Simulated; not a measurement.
# Calculated records

**How much does Sn in Cu(100), 2x2 scatter?**

The cell holds 56 atoms: 55 Cu and 1 Sn. Its edges and angles: a = 5.112 Å, b = 5.112 Å, c = 25.305 Å, α = 90.0°, β = 90.0°, γ = 90.0°. It derives from Cu. Regions: lead, 32 atoms (32 Cu); scattering region, 24 atoms (23 Cu and 1 Sn). The structure is stacked along c, and the current runs across the ab planes.

| Property | Result |
| --- | --- |
| method | plane-wave DFT, PBE, PAW files; relaxation with the lead's layers held; PAW set soft_1 (and 2 further levels or steps) |
| program | unnamed code |
| settings of one run | cutoff 420 eV, 4×4×1 k-mesh, Fermi-Dirac occupations, smearing width 0.1 eV, face Cu(100), defect Sn, site substitutional, lateral cell 2x2, PAW set soft 1 |
| cost | 3 runs, 21 min in all on 4 threads of Arm Neoverse V1, shared host (the runs of this entry) |
| notes | This run has no spin polarisation although its electron count is odd. The program’s warnings: symmetry narrowed by constraints. |
| share of channels that pass, rigid | 0.841 |
| area resistance, rigid | 0.176 fΩ m² |
| resistivity per at.% from the area resistance, times 3/4, rigid | 2.92 µΩ cm |
| share of channels that pass, relaxed | 0.818 |
| area resistance, relaxed | 0.205 fΩ m² |
| resistivity per at.% from the area resistance, times 3/4, relaxed | 3.41 µΩ cm |

The plane of defects adds 0.21 fΩ m². Scaled to one atomic per cent that is 4.5 µΩ cm as it stands and 3.4 with the factor 3/4 for isotropic scattering on a spherical Fermi surface; with the reflection in place of the resistance taken as linear in the density it would be 2.8. These are rough estimates of the dilute value, not bounds. One Sn in each 2x2 cell reflects 18 % of the lead's channels.

[Hosts, paths, dates, database ids (printed as entryN), source tags and the programs' standing remarks are cut or masked in the printed files.]
